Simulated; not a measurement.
**Bands, cutoff and cost in G0W0 for AlGaP2 (zincblende [001] superlattice) (P-4m2)**

How do accuracy and time trade against each other in G0W0 on AlGaP2 (zincblende [001] superlattice) (P-4m2)?

Program: an electronic-structure code. Level of theory: G0W0 on LDA, plane waves, PAW. Results are calculated unless marked as measured.

The structure was built from a prototype and need not be the compound's stable phase.

### Step 1. Set-up

It takes space group P-4m2 (No. 115, tetragonal). The conventional cell has a = 3.832 Å, b = 3.832 Å, c = 5.405 Å, α = 90.00°, β = 90.00°, γ = 90.00°. Ga has 4 P at 2.34 Å nearest. Nearest to P lie 2 Ga at 2.34 Å and 2 Al at 2.35 Å. Nearest to Al lie 4 P at 2.35 Å. It derives from GaP. Farther neighbours are not listed.

The structure was relaxed with LDA. The runs that relaxed it are not among those shown. The default PAW set here is soft_2. Its files were made with PBE.

### Step 2. 59 empty bands, screening to 48 eV

Now the one-shot GW correction: screening in the RPA, then the self-energy of the levels asked for.

File input.yaml:

```yaml
crystal:
  lattice:
    - [3.8317978724, 0.0, 0.0]
    - [0.0, 3.8317970841, 0.0]
    - [0.0, 0.0, 5.4048412169]
  atoms:
    - { symbol: Ga, position: [0.0, 0.0, 0.124988612] }
    - { symbol: P, position: [0.5, 0.0, 0.3742376891] }
    - { symbol: Al, position: [0.5, 0.5, 0.6249884889] }
    - { symbol: P, position: [0.0, 0.5, 0.8757393448] }
kpoints:
  mp_grid: { grid: [4, 4, 4] }
hamiltonian:
  xc: lda
scf:
  occupations: { method: fixed }
gw:
  n_empty_bands: 59
  ecut_chi: 48
  qp_bands: [v2, c2]
  qp_kpoints: band_edges
  screening: { model: contour_deformation }
```

The run is started by

```console
> dft run input.yaml --threads 3 --pin off --max-ram 92160MiB --backend cuda --events-out ev --progress --plain --runs-dir out --devices 1 --max-vram 13GiB  # rebuilt from the run's record
```

Numbers of over 12 decimals in the logs are rounded to 6 here.

The program printed:

```text
GPUs: using 1 of 1 available (devices: 1).
Engine: dft, x86_64-unknown-linux-gnu
Pseudopotentials: kind: paw
Pseudopotential: Ga, paw, valence charge 13, recommended cutoff 420 eV (normal), Ga.paw
Pseudopotential: P, paw, valence charge 5, recommended cutoff 420 eV (normal), P.paw
Pseudopotential: Al, paw, valence charge 3, recommended cutoff 420 eV (normal), Al.paw
Functional definition: SPW92
  exchange = slater_x
  correlation = pw_c
device memory: the entry about to start is reckoned to put 0.6 GiB on a device that reports 38.1 GiB free (of which the cap on the GPU budget leaves the run 13.0 GiB)
GPU FFT provider: cuFFT
GPU libraries: cuBLAS 13.8.2, cuFFT 12.4.0, cuSOLVER 12.3.4
Crystal: 4 atoms, lattice volume = 79.358 Å³
Basis set: ecut = 420 eV, 1523 PW (Γ)
Bands: 17, of which v1, the nominal top of the filled ones, is band 13 counted from 1 (12 counted from 0)
Symmetry: 8 space group operations
Space group: P-4m2 (ITA 115), of the structure as read, at distance tolerance 4.3e-5 Å
k-points: 18 of 64 (time reversal used)
Non-local potential: Ga, projectors of the file, l = 0: 2, l = 1: 2, l = 2: 3, l = 3: 1
Non-local potential: P, projectors of the file, l = 0: 2, l = 1: 2, l = 2: 2
Non-local potential: Al, projectors of the file, l = 0: 2, l = 1: 2, l = 2: 1
PAW form: soft (Blöchl's): semilocal exchange-correlation on the pseudo side does not see the compensation charge
PAW frozen core: Ga, regenerated for the run's functional, and the local potential with it (the file was generated under x = pbe(κ = 0.804, μ = 0.219515), c = pbe(β = 0.066725))
PAW frozen core: P, regenerated for the run's functional, and the local potential with it (the file was generated under x = pbe(κ = 0.804, μ = 0.219515), c = pbe(β = 0.066725))
PAW frozen core: Al, regenerated for the run's functional, and the local potential with it (the file was generated under x = pbe(κ = 0.804, μ = 0.219515), c = pbe(β = 0.066725))
PAW one-centre angular grid: Ga, 590 points (default); XC on 64 Gauss nodes
PAW one-centre angular grid: P, 110 points (default); XC on 64 Gauss nodes
PAW one-centre angular grid: Al, 110 points (default); XC on 64 Gauss nodes
Initial density: superposition of atomic densities (neutral atoms: chi_scale 0, normalization atom), corrected by the library's trained network
Initial wavefunctions: pseudopotential atomic-orbital guess
GPU buffer pool allocated for 29160 grid points (all kernels)
GPU transforms: local potential and band sums: pruned to the plane-wave sphere, on 25×25×40
Functional: x = slater, c = lda
SCF iter   1: F=—  HF=-5673.713467 eV  |F-HF|=—  |Δ(HF+E_count)|=         —  Δρ=5.14e-3  dr2=1.86e-2  ethr=1.77e-3  ⟨swp⟩=4.9  Hψ=1503  notcnv=0  defer=33
preconditioner: auto → none  [insulator: Δε(μ)=1.386 eV  Ē_g=12.343 eV  n_scr=14 (ndim 8)  ℏωp=21.3 eV  f_vac=0.000  ε∞_Penn≈4.0]
SCF iter   2: F=—  HF=-5673.705709 eV  |F-HF|=—  |Δ(HF+E_count)|=   7.76e-3  Δρ=2.37e-3  dr2=2.31e-3  ethr=7.14e-5  ⟨swp⟩=2.8  Hψ=617  notcnv=0  defer=36
SCF iter   3: F=—  HF=-5673.705276 eV  |F-HF|=—  |Δ(HF+E_count)|=   4.32e-4  Δρ=7.72e-4  dr2=7.43e-4  ethr=8.89e-6  ⟨swp⟩=2.8  Hψ=601  notcnv=0  defer=36
SCF iter   4: F=—  HF=-5673.705040 eV  |F-HF|=—  |Δ(HF+E_count)|=   2.36e-4  Δρ=2.87e-4  dr2=9.61e-5  ethr=2.86e-6  ⟨swp⟩=2.1  Hψ=581  notcnv=0  defer=35
SCF iter   5: F=—  HF=-5673.705020 eV  |F-HF|=—  |Δ(HF+E_count)|=   2.04e-5  Δρ=6.75e-5  dr2=4.83e-6  ethr=3.70e-7  ⟨swp⟩=2.3  Hψ=421  notcnv=0  defer=33
SCF iter   6: F=—  HF=-5673.705018 eV  |F-HF|=—  |Δ(HF+E_count)|=   1.43e-6  Δρ=1.69e-5  dr2=2.05e-7  ethr=1.86e-8  ⟨swp⟩=2.2  Hψ=538  notcnv=0  defer=33
SCF iter   7: F=-5673.705018 eV  HF=-5673.705018 eV  |F-HF|=2.28e-9  |Δ(HF+E_count)|=   2.30e-9  Δρ=3.85e-6  dr2=9.10e-9  ethr=3.85e-10  ⟨swp⟩=7.8  Hψ=1518  notcnv=0
SCF 1 converged in 7 iterations: F = -5673.705018 eV  dr2 = 9.10e-9
  greatest PAW one-centre occupation: 0.994 electrons in one spin orbital (limit 2), on the Ga atom at site 0 (counted from 0), in its partial waves of l = 2
device memory: the entry about to start is reckoned to put 0.7 GiB on a device that reports 38.0 GiB free (of which the cap on the GPU budget leaves the run 13.0 GiB)
NSCF: frozen V_eff on 18 k-points, pencils in batches of 32, up to order 68
the band table was solved once the SCF had ended and its energy, with any forces and stress, was formed, with the checks that follow a solve (1689 applications of the Hamiltonian). They found nothing against the state; the energy, forces and stress were not computed again (output.eigenvalues in the input reference)
device memory: the entry about to start is reckoned to put 1.8 GiB on a device that reports 34.3 GiB free (of which the cap on the GPU budget leaves the run 13.0 GiB)
NSCF: frozen V_eff on 18 k-points
G₀W₀ screening: q 1/18
[... further progress lines ...]
SCF converged after 7 iterations
Free energy (F): -5673.705018 eV
Harris-Foulkes:  -5673.705018 eV  (|F-HF|=2.28e-9)
Internal energy: -5673.705018 eV  (E = F + TS)
E sigma→0 (E₀):  -5673.705018 eV
Fermi energy:    6.115654 eV
--- Per-component energies (eV) ---
  E_band       = -63.659458
  E_kinetic    = 282.462543
  E_local      = -2578.416347  (includes V_loc(G=0)·N_el)
  E_nonlocal   = 509.078045
  E_hartree    = 1184.619478
  E_xc         = -231.517812
  E_vxc        = -210.947670  (∫ρ·V_xc dr)
  E_paw        = -3436.771264  (= ΣΔE_a)
  E_vpaw       = -435.077288  (= ΣTr[D̂ρ^β])
  E_aug_tail   = -0.000115  (compensation charges beyond the density's cutoff)
  E_ewald      = -1405.178445
  E_core_change = 2.018899  (= ΣΔE_core)
  E_smearing   = -0.000000  (= −TS)
  E_closure    = 0.000000  (closes the sum)
  Σ components = -5673.705018   (vs F -5673.705018, Δ=0.00e0)
--- Band table (eV; the first three rows and the last of 18) ---
  k-point 0: bands = [... 9 lower, 3.6282, 6.0683, 6.1157, 6.1157, 7.5903, 7.8318, 8.9224, 10.2442]
  k-point 1: bands = [... 9 lower, 3.8670, 4.7992, 5.5395, 5.5395, 7.6925, 8.5882, 9.5500, 10.0324]
  k-point 2: bands = [... 9 lower, 4.4185, 4.4185, 4.7218, 4.7218, 8.2708, 8.6177, 9.9298, 9.9629]
  k-point 17: bands = [... 9 lower, 2.4842, 2.7281, 2.8567, 2.8567, 10.5031, 10.5031, 11.2771, 11.8146]
--- G₀W₀: contour deformation, 6 samples at zero and on the imaginary axis and 1 off it, 64 q-points, 59 empty bands' worth ---
  eigenvalues of the whole cell's RPA ε∞ on this k-mesh (on a slab, of 1 + 4πα/V) = 10.2808, 12.2616, 12.2616; static W/v taken at q = 0 is 0.084088
  bands read: the sum over 72 bands ends inside a degenerate multiplet in 1 slot, whose members it reads at an even weight; the widest, k=17: bands 72 to 73 (counted from 1) at 1/2 each
  gw.qp_kpoints: band_edges: 8 of 18 stored k-points solved, in 1 pass; an edge of the gap read off the rows below is read off those points alone
    valence top: of the k-points left out ik 7 came nearest to being solved in a further pass, in band 13 (counted from 1, as in the quasiparticle table): it holds the edge there only if its correction is more favourable than any solved in that band by at least 1.020 eV; those differ by 0.208 eV
    conduction bottom: of the k-points left out ik 2 came nearest to being solved in a further pass, in band 14 (counted from 1, as in the quasiparticle table): it holds the edge there only if its correction is more favourable than any solved in that band by at least 0.736 eV; those differ by 0.468 eV
    ik  band        ε_KS         Σx   Σc(E_QP)       V_xc       Z   E_QP_lin       E_QP  E_QP is
     0    12      6.1157   -16.6773     1.8486   -14.8945  0.7692     6.1814     6.1815  root
     0    13      6.1157   -16.6773     1.8486   -14.8945  0.7692     6.1814     6.1815  root
     0    14      7.5903    -6.6292    -3.5626   -10.6920  0.7898     8.0932     8.0904  root
     0    15      7.8318    -8.0301    -3.6146   -12.5010  0.7861     8.6969     8.6880  root
     1    12      5.5395   -16.2860     1.9701   -14.3362  0.7650     5.5597     5.5597  root
     1    13      5.5395   -16.2860     1.9701   -14.3362  0.7650     5.5597     5.5597  root
     1    14      7.6925    -6.6683    -3.5987   -10.9067  0.7887     8.3369     8.3322  root
     1    15      8.5882    -6.8657    -3.8382   -11.3883  0.7839     9.2789     9.2726  root
     3    12      4.8762   -15.6161     1.9608   -13.6611  0.7616     4.8820     4.8820  root
     3    13      5.9001   -16.6454     1.9313   -14.7719  0.7673     5.9578     5.9579  root
     3    14      8.2310    -6.7522    -3.7415   -11.1520  0.7865     8.8947     8.8892  root
     3    15      9.7067    -8.5045    -4.1437   -13.6453  0.7687    10.7199    10.7037  root
     4    12      5.5465   -16.2262     1.8673   -14.4093  0.7668     5.5968     5.5969  root
     4    13      5.5469   -16.4499     2.0179   -14.4594  0.7647     5.5743     5.5743  root
     4    14      8.4269    -7.8202    -3.7405   -12.3888  0.7840     9.2640     9.2550  root
     4    15      8.9149    -7.1473    -3.8935   -11.8096  0.7810     9.6919     9.6837  root
     8    12      5.1585   -16.6159     2.0865   -14.5652  0.7644     5.1943     5.1943  root
     8    13      5.2033   -16.3836     1.9667   -14.4525  0.7652     5.2388     5.2388  root
     8    14      7.7743    -8.9813    -3.5230   -13.4712  0.7856     8.7523     8.7412  root
     8    15      8.7882    -7.9581    -3.8214   -12.5856  0.7826     9.6027     9.5942  root
    11    12      5.0308   -16.0584     2.0583   -14.0094  0.7618     5.0402     5.0402  root
    11    13      5.1066   -16.2838     2.0411   -14.2505  0.7628     5.1144     5.1144  root
    11    14      9.2664    -7.5276    -3.9330   -12.3155  0.7773    10.1323    10.1213  root
    11    15      9.6943    -6.8878    -3.9788   -11.6354  0.7799    10.4717    10.4630  root
    13    12      4.2717   -15.8657     2.3754   -13.4142  0.7516     4.1956     4.1957  root
    13    13      4.2727   -16.0436     2.2580   -13.7479  0.7556     4.2350     4.2350  root
    13    14      8.3576    -6.9530    -3.6511   -11.3198  0.7865     9.0796     9.0733  root
    13    15      8.8289    -6.4880    -3.7953   -10.8977  0.7855     9.4482     9.4433  root
    15    12      3.6398   -15.8564     2.5419   -13.2233  0.7455     3.5485     3.5487  root
    15    13      3.7041   -15.7916     2.6498   -12.9999  0.7423     3.5618     3.5621  root
    15    14      7.5350    -6.2070    -3.5159   -10.2214  0.7925     8.0362     8.0335  root
    15    15      7.5350    -6.2070    -3.5159   -10.2214  0.7925     8.0362     8.0335  root
```

Run time: 11 s. Hardware: 1 × NVIDIA H100 80GB HBM3 (shared by 6 runs) with 3 threads of AMD EPYC 7R13 (Zen 3), shared host; peak memory 1 GiB.

Numbers from this step:

| Property | Result |
| --- | --- |
| bands summed | 72 |
| RPA ε∞ on this mesh (eigenvalues) | 10.28, 12.26, 12.26 |
| plane waves in the screening matrix | 59 |
| q-points in the mesh | 64 |
| G0W0 gap on the mesh | 1.852 eV |
| k of the valence top | 0, 0, 0 |
| k of the conduction bottom | -0.5, -0.5, 0 |
| starting gap on the mesh | 1.419 eV |
| Z at the valence top | 0.7692 |
| Z at the conduction bottom | 0.7925 |
| least direct G0W0 gap on the computed points | 1.909 eV |

The gap on the mesh goes from 1.42 eV to 1.85 eV, a correction of +0.43 eV. Between the two edge states, bare exchange in place of the xc potential would open the gap by 5.80 eV, and correlation takes back 5.36 eV.

### Step 3. 236 empty bands, screening to 120 eV

Bands and screening cutoff are moved together, since each hides the error of the other.

Edit input.yaml of step 2 so:

```diff
@@ -17,4 +17,4 @@
 gw:
-  n_empty_bands: 59
-  ecut_chi: 48
+  n_empty_bands: 236
+  ecut_chi: 120.0
   qp_bands: [v2, c2]
```

The program printed:

```text
GPUs: using 1 of 1 available (devices: 1).
[...]
GPU FFT provider: cuFFT
GPU libraries: cuBLAS 13.8.2, cuFFT 12.4.0, cuSOLVER 12.3.4
Crystal: 4 atoms, lattice volume = 79.358 Å³
Basis set: ecut = 420 eV, 1523 PW (Γ)
Bands: 17, of which v1, the nominal top of the filled ones, is band 13 counted from 1 (12 counted from 0)
[... 1 set-up line as in the run before ...]
[...]
k-points: 18 of 64 (time reversal used)
[...]
GPU buffer pool allocated for 29160 grid points (all kernels)
[...]
SCF iter   1: F=—  HF=-5673.713467 eV  |F-HF|=—  |Δ(HF+E_count)|=         —  Δρ=5.14e-3  dr2=1.86e-2  ethr=1.77e-3  ⟨swp⟩=4.9  Hψ=1503  notcnv=0  defer=33
[...]
SCF iter   7: F=-5673.705018 eV  HF=-5673.705018 eV  |F-HF|=2.28e-9  |Δ(HF+E_count)|=   2.30e-9  Δρ=3.85e-6  dr2=9.10e-9  ethr=3.85e-10  ⟨swp⟩=7.8  Hψ=1518  notcnv=0
SCF 1 converged in 7 iterations: F = -5673.705018 eV  dr2 = 9.10e-9
[...]
NSCF: frozen V_eff on 18 k-points, pencils in batches of 32, up to order 68
[...]
NSCF: frozen V_eff on 18 k-points
G₀W₀ screening: q 1/18
[... further progress lines ...]
SCF converged after 7 iterations
Free energy (F): -5673.705018 eV
[...]
Internal energy: -5673.705018 eV  (E = F + TS)
E sigma→0 (E₀):  -5673.705018 eV
Fermi energy:    6.115654 eV
[...]
--- Band table (eV; the first three rows and the last of 18) ---
  k-point 0: bands = [... 9 lower, 3.6282, 6.0683, 6.1157, 6.1157, 7.5903, 7.8318, 8.9224, 10.2442]
  k-point 1: bands = [... 9 lower, 3.8670, 4.7992, 5.5395, 5.5395, 7.6925, 8.5882, 9.5500, 10.0324]
  k-point 2: bands = [... 9 lower, 4.4185, 4.4185, 4.7218, 4.7218, 8.2708, 8.6177, 9.9298, 9.9629]
  k-point 17: bands = [... 9 lower, 2.4842, 2.7281, 2.8567, 2.8567, 10.5031, 10.5031, 11.2771, 11.8146]
[...]
0    12      6.1157   -16.6773     1.3547   -14.8945  0.7622     5.6856     5.6875  root
     0    13      6.1157   -16.6773     1.3547   -14.8945  0.7622     5.6856     5.6875  root
     0    14      7.5903    -6.6292    -3.8092   -10.6920  0.7876     7.8445     7.8438  root
     0    15      7.8318    -8.0301    -4.0090   -12.5010  0.7827     8.2960     8.2937  root
     1    12      5.5395   -16.2860     1.5095   -14.3362  0.7589     5.0968     5.0991  root
     1    13      5.5395   -16.2860     1.5095   -14.3362  0.7589     5.0968     5.0991  root
     1    14      7.6925    -6.6683    -3.9005   -10.9067  0.7864     8.0316     8.0304  root
     1    15      8.5882    -6.8657    -4.1511   -11.3883  0.7810     8.9615     8.9597  root
[...]
15    12      3.6398   -15.8564     2.1386   -13.2233  0.7406     3.1406     3.1453  root
    15    13      3.7041   -15.7916     2.2553   -12.9999  0.7375     3.1621     3.1677  root
    15    14      7.5350    -6.2070    -3.7637   -10.2214  0.7905     7.7864     7.7857  root
    15    15      7.5350    -6.2070    -3.7637   -10.2214  0.7905     7.7864     7.7857  root
```

The job ended after 20 s (1 × NVIDIA H100 80GB HBM3 (shared by 6 runs) with 3 threads; peak memory 1.3 GiB).

This step gave:

- bands summed: 249
- RPA ε∞ on this mesh (eigenvalues): 10.10, 12.04, 12.04
- plane waves in the screening matrix: 229
- q-points in the mesh: 64
- G0W0 gap on the mesh: 2.098 eV
- k of the valence top: 0, 0, 0
- k of the conduction bottom: -0.5, -0.5, 0
- starting gap on the mesh: 1.419 eV
- Z at the valence top: 0.7622
- Z at the conduction bottom: 0.7905
- least direct G0W0 gap on the computed points: 2.156 eV

Against the run with 4×4×4 mesh, 59 empty bands, screening to 48 eV, the gap moves by +0.25 eV.

### Step 4. Side by side

Times are wall times on 1 × NVIDIA H100 80GB HBM3 (shared by 6 runs) with 3 threads of AMD EPYC 7R13 (Zen 3), shared host, good to a factor of about two.

```
 mesh        files            frequency  bands summed  cutoff (eV)  start (eV)  G0W0 (eV)  time  host memory (GiB)
4×4×4  default PAW  contour deformation            72           48       1.419      1.852  11 s                1.0
4×4×4  default PAW  contour deformation           249          120       1.419      2.098  20 s                1.3
```

How the two edges are built up, in eV (the quasiparticle level is the starting level plus Σx plus Σc less Vxc):

```
      run               edge  start      Σx     Σc     Vxc     Z    QP
 72 bands        valence top   6.12  -16.68   1.85  -14.89  0.77  6.18
 72 bands  conduction bottom   7.54   -6.21  -3.52  -10.22  0.79  8.03
249 bands        valence top   6.12  -16.68   1.35  -14.89  0.76  5.69
249 bands  conduction bottom   7.54   -6.21  -3.76  -10.22  0.79  7.79
```

### Step 5. What came out

```yaml
72_bands_48_ev: 1.852 eV
249_bands_120_ev: 2.098 eV
estimated_limit_in_bands_and_cutoff: 2.20 eV
mesh_and_start: 4×4×4, LDA
```

In words: A line in one over the bands through the two rungs gives 2.20 eV, +0.10 eV from the top rung; with two points alone it is an unchecked estimate. The rungs stand 0.35 eV (72 bands) and 0.10 eV (249 bands) from it. From 72 to 249 bands the gap moves by +0.25 eV. Σc changes by −0.49 eV at the valence top and −0.25 eV at the conduction bottom, so both edges matter. The 4×4×4 mesh is coarse for this cell (its supercell is 15 Å along the shortest edge). The RPA ε∞ on it, from the LDA start, is 10.10 and 12.04; such meshes misread the long-range screening, most where the gap is narrow. The many-body steps are scalar-relativistic: spin-orbit coupling is not in them.

[Paths, hosts, dates, memory and timing lines, banners, echoed tables and standing remarks are left out of the program output.]

[Logs are printed without paths, hosts, clocks, repeated set-up lines and the standing remarks that a program may print on its own settings, such as how far it seeks lower states.]

[Runs of the session that timed out or met a known fault of the program may be left out.]

[Cells called generated may have been cut or substituted from an entry of the Crystallography Open Database or the Materials Project.]

[Hosts, paths, dates, database ids (printed as entryN), source tags and the programs' standing remarks are cut or masked in the printed files.]
